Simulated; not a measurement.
# Offsets and T(E) for GaAs/AlAs, part 3 of 4

Wanted: offsets, T(E) and decay with thickness for GaAs/AlAs. The lead is GaAs zinc blende(111) and the layer set into it AlAs zinc blende(111), on a common net of side 4.059 Å (-0.2 % and +0.2 % against typed lattice constants near PBE's). Layer spacings come from each crystal relaxed along the normal on that net, and the joins take bond lengths estimated from both crystals. The first steps treat the bulk crystals alone. LDA has lattice constants of its own, so the true strain differs. A measured valence offset exists (0.57 eV, GaAs higher) and is compared at the end.

LDA DFT, plane waves, PAW files (the session's first sound run).

So far, slowest decay in the lead, at its filling level (Å⁻¹): step 6 (T(E) of the stack, stack GaAs 12 / AlAs 2, barrier …) 0.0124.

### 7. T(E) of the stack, stack GaAs 12 / AlAs 4, barrier thickness 6.42 Å

Level of this step: LDA DFT, plane waves, PAW files; ballistic transmission by layer matching, the first crystal as both leads.

System of this step: GaAs (12) / AlAs (4). The cell holds 16 atoms: 8 As, 6 Ga and 2 Al. Cell: a = 4.059 Å, b = 4.059 Å, c = 25.714 Å, α = 85.5°, β = 94.5°, γ = 120.0°. Regions: 0: GaAs, 12 atoms (6 As and 6 Ga); 1: AlAs, 4 atoms (2 As and 2 Al). The structure's axis is c.

A thicker layer on the same net, with the same lead.

Contents of input.yaml:

```yaml
crystal:
  lattice:
    - [4.059, 0.0, 0.0]
    - [-2.0295, 3.515197114, 0.0]
    - [-2.0295, 1.1717323713, 25.6067613278]
  atoms:
    - { symbol: As, position: [0.0, 0.0, 0.0] }
    - { symbol: Ga, position: [0.3433072173, 0.6566927827, 0.0299216518] }
    - { symbol: As, position: [0.3749385873, 0.6250614127, 0.1248157618] }
    - { symbol: Ga, position: [0.7182458045, 0.2817541955, 0.1547374136] }
    - { symbol: As, position: [0.7498771746, 0.2501228254, 0.2496315237] }
    - { symbol: Ga, position: [0.0931843918, -0.0931843918, 0.2795531755] }
    - { symbol: As, position: [0.1248157618, -0.1248157618, 0.3744472855] }
    - { symbol: Ga, position: [0.4681229791, 0.5318770209, 0.4043689373] }
    - { symbol: As, position: [0.4997543491, 0.5002456509, 0.4992630474] }
    - { symbol: Ga, position: [0.8430615664, 0.1569384336, 0.5291846992] }
    - { symbol: As, position: [0.8746929364, 0.1253070636, 0.6240788092] }
    - { symbol: Ga, position: [0.2180001537, -0.2180001537, 0.654000461] }
    - { symbol: As, position: [0.2497653626, -0.2497653626, 0.7492960879] }
    - { symbol: Al, position: [0.5931807268, 0.4068192732, 0.7795421805] }
    - { symbol: As, position: [0.6249496008, 0.3750503992, 0.8748488024] }
    - { symbol: Al, position: [0.968364965, 0.031635035, 0.905094895] }
kpoints:
  mp_grid: { grid: [8, 8, 1] }
scf:
  occupations: { method: fermi_dirac, width: 0.02585 }
  max_iter: 120
hamiltonian:
  xc: lda
output:
  eigenvalues: true
  transmission:
    leads: [[5, 7]]
    kpoints: [[0.0, 0.0], [-0.0286, 0.013]]
    e_range: [-1.56, 2.04]
    de: 0.04
  write_potential: true
  write_density: true
  volumetric_format: npy
  elf: true
```

Launch:

```
> dft run input.yaml --threads 4 --pin off --max-ram 16384MiB --backend cpu --events-out ev --progress --plain --runs-dir out
```

Numbers of over 12 decimals in the logs are rounded to 6 here.

Output:

```text
[...]
Crystal: 16 atoms, lattice volume = 365.362 Å³
Basis set: ecut = 420 eV, 7117 PW (Γ)
Bands: 123, of which v1, the nominal top of the filled ones, is band 102 counted from 1 (101 counted from 0)
Symmetry: 2 space group operations
k-points: 21 of 64 (time reversal used)
[...]
SCF iter   1: F=—  HF=-61462.566221 eV  |F-HF|=—  |Δ(HF+E_count)|=         —  Δρ=4.85e-3  dr2=6.02e-2  ethr=1.77e-3  ⟨swp⟩=5.9  Hψ=9260  notcnv=0  defer=43
[...]
SCF iter   9: F=-61462.540961 eV  HF=-61462.540961 eV  |F-HF|=4.40e-8  |Δ(HF+E_count)|=   3.24e-8  Δρ=1.34e-6  dr2=4.33e-8  ethr=4.90e-11  ⟨swp⟩=8.9  Hψ=8805  notcnv=0
SCF 1 converged in 9 iterations: F = -61462.540961 eV  dr2 = 4.33e-8
[...]
transmission: 12 of 64 steps passed
transmission: 20 of 64 steps passed
[...]
transmission: 64 of 64 steps passed
SCF converged after 9 iterations
Free energy (F): -61462.540961 eV
[...]
Internal energy: -61462.540928 eV  (E = F + TS)
E sigma→0 (E₀):  -61462.540944 eV
Entropy (-TS):   -0.000033 eV (-0.002 meV/atom)
Fermi energy:    7.612583 eV
[...]
--- Band table (eV; the first three rows and the last of 21) ---
  k-point 0: bands = [... 98 lower, 7.0558, 7.2761, 7.2761, 7.4621, 7.7630, 7.9449, 8.0910, 8.2403, ... 17 higher]
  k-point 1: bands = [... 98 lower, 6.7082, 6.9046, 7.1077, 7.2013, 9.0175, 9.0528, 9.1200, 9.2347, ... 17 higher]
  k-point 2: bands = [... 98 lower, 6.4442, 6.5052, 6.6546, 6.7186, 8.8993, 9.2366, 9.3051, 9.4224, ... 17 higher]
  k-point 20: bands = [... 98 lower, 5.9016, 5.9480, 6.2546, 6.3822, 8.4673, 8.5555, 8.8064, 8.8524, ... 17 higher]
--- Transmission ---
  basis      : 121 plane waves across, 32 finite elements along
  points     : 2, as listed
[...]
channels       : 0.000000e0 a spin
[...]
slowest decay  : 0.0121 /Å at (0.0000, 0.0000)
  junction   : crystal 0 to crystal 0, 11.95 to 34.36 Å
    transmission   : 0.000000e0 a spin
[...]
```

It took 45 s on 4 threads of Arm Neoverse V1, shared host; peak memory 1.5 GiB.

Numbers from this step:

```
free energy                      : -61462.5410 eV
Fermi energy                     : 7.613 eV
potential step in the lower lead : 11.3 meV
```

One spin. The transmission, mean over the listed wavevectors by energy, zero at the Fermi level:

| energy (eV) | transmission, mean over the listed wavevectors |
| --- | --- |
| -1.56 | 1.19 |
| -1.44 | 2.13 |
| -1.32 | 2.78 |
| -1.28 | 2.81 |
| -1.20 | 2.78 |
| -1.08 | 2.57 |
| -0.92 | 2.11 |
| -0.80 | 1.75 |
| -0.68 | 1.41 |
| -0.56 | 0.981 |
| -0.44 | 0.971 |
| -0.32 | 0.908 |
| -0.20 | 0.788 |
| -0.08 | 0.271 |
| 0.00 | 0 |
| 0.04 | 0 |
| 0.16 | 0.383 |
| 0.32 | 0.767 |
| 0.36 | 0.783 |
| 0.44 | 0.769 |
| 0.56 | 0.731 |
| 0.68 | 0.664 |
| 0.80 | 0.575 |
| 0.92 | 0.448 |
| 1.04 | 0.231 |
| 1.16 | 0 |
| 1.28 | 0 |
| 1.40 | 0 |
| 1.56 | 0 |
| 1.68 | 0 |
| 1.80 | 0 |
| 1.92 | 0 |
| 2.04 | 0 |

Electrostatic potential energy in the ca plane at fractional y = 0.032, with atoms of As and Al within 0.2 Å of it. With pseudopotentials it is smooth inside the atoms' cores, unlike the true potential.

Ten even steps from '0' (-14 eV) to '9' (11 eV), each cell a mean:
```
84389999999999999865578998789999999741147742
23699999998889998666889999999999998500016626
67899999987678986324799999999999998400016623
88899999874357874113799999999999998620047852
98889999864357884224799999999999999864578987
98889999876568987556889998888999999988899998
88899999988889998775578985336899999999999999
67899999999999999741027862213799999999999999
22689999999999998610005741432699999999999999
84379999999999998500005752223799999998899998
97279999999999998720037874347899999876678874
```
Columns run along c (16.0 Å, from fractional 0.00 to 0.62 of the cell; values clipped at the 3rd and 97th percentile), rows up along a (4.1 Å).

ELF in the ca plane at fractional y = 0.032, with atoms of As and Al within 0.2 Å of it. It is the smooth field of the valence electrons, not physical close to the nuclei.

Ten even steps from '0' (0.02) to '9' (0.90), each cell a mean:
```
55420001222223676546651000000000012101069963
32100002321113675226651000000000013421158876
11000002321013676446741000121100024776444566
11100002322223677678741013455310135787521234
33210001222222456787532246787631235677410012
56531000223221124554323467889741245666410001
67651000122210012332223567899742245676410123
67762000122100002332223467888731235787522356
56762000122110013544322346777420125787446766
67752000122221235777531123443200024642158874
66641000222223467778741001111000013201069962
```
Columns run along c (16.0 Å, from fractional 0.38 to 1.00 of the cell), rows up along a (4.1 Å). Atoms in or near the plane, at fractional coordinates: As at (0.00, 0.00), Al at (0.91, 0.97).

Valence density in the ca plane at fractional y = 0.032, with atoms of As and Al within 0.2 Å of it. It is the smooth field of the valence electrons, not physical close to the nuclei.

Values in units of 1e0 e/Å³, 6 rows by 16 columns, each cell a mean:
```
0.1 0.0 0.1 0.7 1.4 0.6 6.4 0.7 0.0 0.0 0.0 0.0 0.1 0.1 0.3 2.6
0.1 0.0 0.1 1.2 2.2 0.6 4.1 0.5 0.0 0.1 0.1 0.0 0.1 0.2 0.1 0.2
0.1 0.0 0.1 0.2 0.3 0.2 0.4 0.3 0.1 0.3 0.2 0.1 0.2 0.2 0.1 0.1
0.5 0.1 0.0 0.1 0.1 0.1 0.2 0.3 0.2 0.5 0.3 0.1 0.2 0.2 0.1 0.1
2.1 0.2 0.0 0.1 0.1 0.1 0.2 0.3 0.1 0.3 0.2 0.1 0.1 0.2 0.1 0.5
0.9 0.1 0.0 0.1 0.2 0.2 0.6 0.3 0.1 0.1 0.1 0.0 0.1 0.1 0.3 5.1
```
Columns run along c (16.0 Å, from fractional 0.38 to 1.00 of the cell), rows up along a (4.1 Å). Atoms in or near the plane, at fractional coordinates: As at (0.00, 0.00), Al at (0.91, 0.97).

At the listed wavevectors the lead's channels close after -0.08 eV and open again at +0.08 eV (grid energies). At +0.28 eV, 0.2 eV over the upper of these grid energies, the mean transmission is 0.73, and at -0.28 eV it is 0.86. In the worse lead the potential repeats within 11 meV, which the program lets pass.

### 8. T(E) of the stack, stack GaAs 12 / AlAs 6, barrier thickness 9.63 Å

System of this step: GaAs (12) / AlAs (6). The cell holds 18 atoms: 9 As, 6 Ga and 3 Al. Its edges and angles: a = 4.059 Å, b = 4.059 Å, c = 28.822 Å, α = 90.0°, β = 90.0°, γ = 120.0°. Regions: 0: GaAs, 12 atoms (6 As and 6 Ga); 1: AlAs, 6 atoms (3 As and 3 Al). The structure's axis is c.

A thicker layer on the same net, with the same lead.

Contents of input.yaml:

```yaml
crystal:
  lattice:
    - [4.059, 0.0, 0.0]
    - [-2.0295, 3.515197114, 0.0]
    - [0.0, 0.0, 28.8217597211]
  atoms:
    - { symbol: As, position: [0.0, 0.0, 0.0] }
    - { symbol: Ga, position: [0.3333333333, 0.6666666667, 0.0265839631] }
    - { symbol: As, position: [0.3333333333, 0.6666666667, 0.110892862] }
    - { symbol: Ga, position: [0.6666666667, 0.3333333333, 0.1374768251] }
    - { symbol: As, position: [0.6666666667, 0.3333333333, 0.221785724] }
    - { symbol: Ga, position: [0.0, 0.0, 0.2483696871] }
    - { symbol: As, position: [0.0, 0.0, 0.332678586] }
    - { symbol: Ga, position: [0.3333333333, 0.6666666667, 0.3592625491] }
    - { symbol: As, position: [0.3333333333, 0.6666666667, 0.443571448] }
    - { symbol: Ga, position: [0.6666666667, 0.3333333333, 0.4701554111] }
    - { symbol: As, position: [0.6666666667, 0.3333333333, 0.55446431] }
    - { symbol: Ga, position: [0.0, 0.0, 0.5810482731] }
    - { symbol: As, position: [0.0, 0.0, 0.6657139006] }
    - { symbol: Al, position: [0.3333333333, 0.6666666667, 0.6925861139] }
    - { symbol: As, position: [0.3333333333, 0.6666666667, 0.7772615099] }
    - { symbol: Al, position: [0.6666666667, 0.3333333333, 0.8041337232] }
    - { symbol: As, position: [0.6666666667, 0.3333333333, 0.8888091193] }
    - { symbol: Al, position: [0.0, 0.0, 0.9156813325] }
kpoints:
  mp_grid: { grid: [8, 8, 1] }
scf:
  occupations: { method: fermi_dirac, width: 0.02585 }
  max_iter: 120
hamiltonian:
  xc: lda
output:
  eigenvalues: true
  transmission:
    leads: [[5, 7]]
    kpoints: [[0.0, 0.0], [-0.0286, 0.013]]
    e_range: [-1.56, 2.04]
    de: 0.04
  write_potential: true
  write_density: true
  volumetric_format: npy
```

Output:

```text
[...]
Crystal: 18 atoms, lattice volume = 411.234 Å³
Basis set: ecut = 420 eV, 8053 PW (Γ)
Bands: 134, of which v1, the nominal top of the filled ones, is band 111 counted from 1 (110 counted from 0)
Symmetry: 6 space group operations
[...]
k-points: 10 of 64 (time reversal used)
[...]
k-point 9: bands = [... 107 lower, 5.5253, 5.5515, 5.5892, 5.5927, 9.2617, 9.8095, 9.8441, 10.0465, ... 19 higher]
--- Transmission ---
  basis      : 121 plane waves across, 36 finite elements along
  points     : 2, as listed
[...]
channels       : 0.000000e0 a spin
[...]
slowest decay  : 0.0116 /Å at (0.0000, 0.0000)
  junction   : crystal 0 to crystal 0, 11.95 to 37.58 Å
    transmission   : 0.000000e0 a spin
[...]
[key lines of the parts left out:]
SCF converged after 9 iterations
Free energy (F): -66750.015669 eV
Fermi energy:    7.517559 eV
```

Elapsed: 31 s, on 4 threads; peak memory 1.4 GiB.

At the listed wavevectors the lead's channels close after -0.08 eV and open again at +0.08 eV (grid energies). At +0.28 eV, 0.2 eV over the upper of these grid energies, the mean transmission is 0.50, and at -0.28 eV it is 0.68. In the worse lead the potential repeats within 13 meV, which the program lets pass.

### 9. T(E) of the stack, stack GaAs 12 / AlAs 8, barrier thickness 12.85 Å

System of this step: GaAs (12) / AlAs (8). The cell holds 20 atoms: 10 As, 6 Ga and 4 Al. Cell: a = 4.059 Å, b = 4.059 Å, c = 32.122 Å, α = 93.6°, β = 86.4°, γ = 120.0°. Regions: 0: GaAs, 12 atoms (6 As and 6 Ga); 1: AlAs, 8 atoms (4 As and 4 Al). The structure's axis is c.

A thicker layer on the same net, with the same lead.

Contents of input.yaml:

```yaml
crystal:
  lattice:
    - [4.059, 0.0, 0.0]
    - [-2.0295, 3.515197114, 0.0]
    - [2.0295, -1.1717323713, 32.0367581144]
  atoms:
    - { symbol: As, position: [0.0, 0.0, 0.0] }
    - { symbol: Ga, position: [0.3253612762, 0.6746387238, 0.0239161713] }
    - { symbol: As, position: [0.3000785388, 0.6999214612, 0.0997643835] }
    - { symbol: Ga, position: [0.6254398151, 0.3745601849, 0.1236805548] }
    - { symbol: As, position: [0.6001570776, 0.3998429224, 0.1995287671] }
    - { symbol: Ga, position: [-0.0744816461, 0.0744816461, 0.2234449384] }
    - { symbol: As, position: [-0.0997643835, 0.0997643835, 0.2992931506] }
    - { symbol: Ga, position: [0.2255968927, 0.7744031073, 0.3232093219] }
    - { symbol: As, position: [0.2003141553, 0.7996858447, 0.3990575341] }
    - { symbol: Ga, position: [0.5256754315, 0.4743245685, 0.4229737054] }
    - { symbol: As, position: [0.5003926941, 0.4996073059, 0.4988219176] }
    - { symbol: Ga, position: [-0.1742460297, 0.1742460297, 0.522738089] }
    - { symbol: As, position: [-0.1996357436, 0.1996357436, 0.5989072308] }
    - { symbol: Al, position: [0.1256390915, 0.8743609085, 0.6230827255] }
    - { symbol: As, position: [0.1002464482, 0.8997535518, 0.6992606555] }
    - { symbol: Al, position: [0.4255212833, 0.5744787167, 0.7234361502] }
    - { symbol: As, position: [0.4001286399, 0.5998713601, 0.7996140802] }
    - { symbol: Al, position: [-0.274596525, 0.274596525, 0.8237895749] }
    - { symbol: As, position: [-0.2999891683, 0.2999891683, 0.8999675049] }
    - { symbol: Al, position: [0.0252856668, 0.9747143332, 0.9241429996] }
kpoints:
  mp_grid: { grid: [8, 8, 1] }
scf:
  occupations: { method: fermi_dirac, width: 0.02585 }
  max_iter: 120
hamiltonian:
  xc: lda
output:
  eigenvalues: true
  dos: { projected: true, e_range: [-5, 7], de: 0.05 }
  transmission:
    leads: [[5, 7]]
    kpoints: [[0.0, 0.0], [-0.0286, 0.013]]
    e_range: [-1.56, 2.04]
    de: 0.04
  write_potential: true
  write_density: true
  volumetric_format: npy
checkpoint:
  write: b8.run
  compress: false
  write_wavefunctions: false
```

Output:

```text
[...]
Crystal: 20 atoms, lattice volume = 457.106 Å³
Basis set: ecut = 420 eV, 8933 PW (Γ)
Bands: 144, of which v1, the nominal top of the filled ones, is band 120 counted from 1 (119 counted from 0)
Symmetry: 2 space group operations
k-points: 21 of 64 (time reversal used)
[...]
k-point 20: bands = [... 116 lower, 5.7957, 5.8381, 6.0489, 6.1684, 8.2513, 8.3403, 8.5254, 8.5655, ... 20 higher]
--- Transmission ---
  basis      : 121 plane waves across, 40 finite elements along
  points     : 2, as listed
[...]
channels       : 0.000000e0 a spin
[...]
slowest decay  : 0.0112 /Å at (0.0000, 0.0000)
  junction   : crystal 0 to crystal 0, 11.95 to 40.79 Å
    transmission   : 0.000000e0 a spin
[...]
[key lines of the parts left out:]
SCF converged after 9 iterations
Free energy (F): -72037.490145 eV
Fermi energy:    7.439867 eV
```

Wall time 74 s (4 threads); peak memory 2 GiB.

At the listed wavevectors the lead's channels close after -0.08 eV and open again at +0.08 eV (grid energies). At +0.28 eV, 0.2 eV over the upper of these grid energies, the mean transmission is 0.30, and at -0.28 eV it is 0.48. In the worse lead the potential repeats within 14 meV, which the program lets pass.

### 10. Comparing the runs

Times are for 4 threads of Arm Neoverse V1, shared host. The runs compared:

| no. | barrier thickness (Å) | potential step in the lower lead (meV) | time | memory (GiB) |
| --- | --- | --- | --- | --- |
| 1 | 3.2 | 8.4 | 34 s | 1.3 |
| 2 | 6.42 | 11.3 | 45 s | 1.5 |
| 3 | 9.63 | 13.2 | 31 s | 1.4 |
| 4 | 12.85 | 14.5 | 74 s | 2.0 |

The runs together. Transmission, mean over the listed wavevectors against energy, zero at the Fermi level:

```csv
energy (eV),3.2,6.42,9.63,12.85
-1.520,1.28,0.944,1.28,1.33
-1.400,2.34,2.52,2.56,2.41
-1.320,2.57,2.78,2.47,2.73
-1.280,2.61,2.81,2.46,2.76
-1.200,2.63,2.78,2.48,2.58
-1.120,2.61,2.66,2.61,2.34
-1.040,2.59,2.46,2.68,2.34
-1.000,2.58,2.35,2.61,2.45
-0.920,2.55,2.11,2.14,2.46
-0.800,2.48,1.75,1.30,1.04
-0.720,2.42,1.53,0.956,0.644
-0.600,2.26,1.19,0.661,0.426
-0.520,1.90,1.14,0.826,0.610
-0.400,1.63,0.943,0.783,0.700
-0.320,1.38,0.908,0.753,0.598
-0.200,0.959,0.788,0.567,0.372
-0.120,0.935,0.646,0.219,0.123
0.000,0,0,0,0
0.120,0.464,0.382,0.269,0.169
0.200,0.472,0.384,0.270,0.169
0.320,0.941,0.767,0.529,0.319
0.360,0.957,0.783,0.549,0.327
0.400,0.955,0.774,0.538,0.320
0.480,1.02,0.761,0.522,0.305
0.600,1.07,0.711,0.467,0.261
0.720,1.08,0.637,0.397,0.213
0.760,1.08,0.607,0.372,0.196
0.800,1.08,0.575,0.346,0.180
0.880,1.07,0.497,0.287,0.144
1.000,1.03,0.321,0.170,0.0784
1.080,0.954,0.111,0.0510,0.0212
1.200,0,0,0,0
1.280,0,0,0,0
1.400,0,0,0,0
1.480,0,0,0,0
1.600,0,0,0,0
1.720,0,0,0,0
1.800,0,0,0,0
1.920,0,0,0,0
2.000,0,0,0,0
```

### 11. Band offsets

This step: Band offsets by the line-up of averaged potentials, LDA DFT, plane waves, PAW files.

The middles of both crystals in the thickest stack are taken as bulk-like. The averaged potential there ties each bulk run's band edges to one scale.

Contents of align.yaml:

```yaml
offset:
  left: { bulk: { run: GaAs.run }, window: [5.598, 11.991], period: 3.1961 }
  right: { bulk: { run: AlAs.run }, window: [22.667, 26.95], period: 3.215 }
  interface: { run: b8.run, axis: 3 }
```

Launch:

```
> dft align-bands align.yaml -- --threads 4 --pin off
```

Output:

```text
valence offset -0.455 eV, conduction offset +0.612 eV (right less left)
  left: levels by lda on the potential of lda; from 5.60 to 11.99 Å its average varies by 0.0254 eV and climbs by -0.0254; the bulk's density to 0.00 %
  right: levels by lda on the potential of lda; from 22.67 to 26.95 Å its average varies by 0.0228 eV and climbs by +0.0228; the bulk's density to 0.00 %
  line-up +0.1527 eV
```

It took 0.1 s on 4 threads.

Numbers from this step:

```yaml
valence_band_offset: -0.4551 eV
conduction_band_offset: 0.6121 eV
line_up_of_the_mean_potentials: 0.1527 eV
climb_of_the_potential_across_the_left_window: -0.02545 eV
climb_of_the_potential_across_the_right_window: 0.02285 eV
```

The valence offset is -0.46 eV. Inside the windows the averaged potential varies by 0.025 eV at most, within the program's limit of 0.03 eV. By hand: the valence edge lies +1.815 eV from the mean potential in the first crystal and +1.207 eV in the second, and the means differ by +0.153 eV across the join, so the offset is (+1.207) − (+1.815) + (+0.153) = -0.455 eV.

### 12. The alignment as a diagram

This step: Band alignment, LDA DFT, plane waves, PAW files.

No new run: the edges on one scale.

Band alignment, in eV, zero at the valence edge of the left side:

```csv
,conduction bottom,valence top
GaAs (LDA),0.12,0.00
AlAs (LDA),0.73,-0.46
```

(Continued in part 4 of 4.)

[Logs are printed without paths, hosts, clocks, repeated set-up lines and the standing remarks that a program may print on its own settings, such as how far it seeks lower states.]

[Hosts, paths, dates, database ids (printed as entryN), source tags and the programs' standing remarks are cut or masked in the printed files.]
